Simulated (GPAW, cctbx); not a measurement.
## AlN under hydrostatic strain (HSE06): the 111 structure factor

Question: how do the X-ray and electron structure factors of 111 follow the lattice constant, and does the bonding part keep its size?

AlN (F-43m, 8 atoms in the cube) is run at 7 fixed lattice constants; settings at the smallest: HSE06, 500 eV, 6×6×6 k-points, Fermi–Dirac width 0.02 eV. All densities: GPAW, HSE06, all-electron density rebuilt from PAW with PBE cores, static atoms, no spin–orbit coupling; “free” means superposed spherical PBE atoms. The hybrid runs use crystal symmetry and one coarse mesh, with no separate check of either. F and V are absolute values.

```
 a (Å)   d (Å)  F free (e)  F crystal (e)  ΔF (e)  V free (V)  V crystal (V)  Δρ at the bond midpoint (e/Å³)
4.2240  2.4387       40.50          41.47   +0.97       6.747          6.363                           +0.20
4.2900  2.4768       40.76          41.70   +0.94       6.546          6.184                           +0.20
4.3472  2.5099       40.98          41.89   +0.91       6.379          6.036                           +0.19
4.4000  2.5403       41.19          42.06   +0.88       6.229          5.903                           +0.18
4.5144  2.6064       41.62          42.43   +0.81       5.920          5.630                           +0.17
4.5760  2.6420       41.85          42.63   +0.77       5.762          5.490                           +0.17
```

**Problem.** Fit |V(111)| of the crystal against a and predict it at a = 4.4572 Å.

Take x = a − 4.4. Least squares by hand for |V| = A + B·x, n = 6: Σx = -0.04840, Σy = 35.6060, Σx² = 0.089927, Σxy = -0.5085. B = (nΣxy − ΣxΣy)/(nΣx² − (Σx)²) = -2.4716, A = (Σy − BΣx)/n = 5.9144. Residuals: +0.014, -0.002, -0.009, -0.011, -0.002, +0.011 V.

At x = 0.0572 the line gives 5.773 V.

A parabola through the same points has an x² coefficient of +0.7592 (r.m.s. residual 0.000, against 0.009 for the line) and gives 5.764 V.

The withheld run gives 5.764 V: the line misses by +0.009 and the parabola by 0.000 V, on a range of 0.873 V across the series. Its full row: a (Å) 4.4572, d (Å) 2.5734, F free (e) 41.41, F crystal (e) 42.25, ΔF (e) +0.84, V free (V) 6.072, V crystal (V) 5.764, Δρ at the bond midpoint (e/Å³) +0.18.

|V| falls by 0.109 V, or 1.8 %, for each per cent of expansion. The bonding part ΔF goes from +0.97 e at the smallest cell to +0.77 e at the largest, so it shrinks as the cell expands. In V it is worth -5.7 to -4.7 %.

Measured cost of this study's runs, whether or not they are used above (AlN), on shared hosts:

| program | run | level | atoms | k-mesh | cutoff | hardware | runs | wall time |
| --- | --- | --- | --- | --- | --- | --- | --- | --- |
| GPAW | SCF and density | HSE06 | 2 | 6×6×6 | 500 eV | 4 MPI ranks of Arm Neoverse N1 | 6 | 9.6 to 25 min each |
| cctbx | structure factors | – | – | – | – | 1 thread of Arm Neoverse N1 | 6 | 0.38 to 0.95 s each |
| GPAW | SCF and density | HSE06 | 2 | 6×6×6 | 500 eV | 4 MPI ranks of Intel Xeon at 2.50GHz (Skylake/Cascade Lake) | 1 | 27 min |
| cctbx | structure factors | – | – | – | – | 1 thread of Intel Xeon at 2.50GHz (Skylake/Cascade Lake) | 1 | 0.72 s |

Each time is that of one step. Some steps read the files of earlier runs, which need not all be listed here.

[Logs are printed without paths, hosts, clocks, repeated set-up lines and the standing remarks that a program may print on its own settings, such as how far it seeks lower states.]
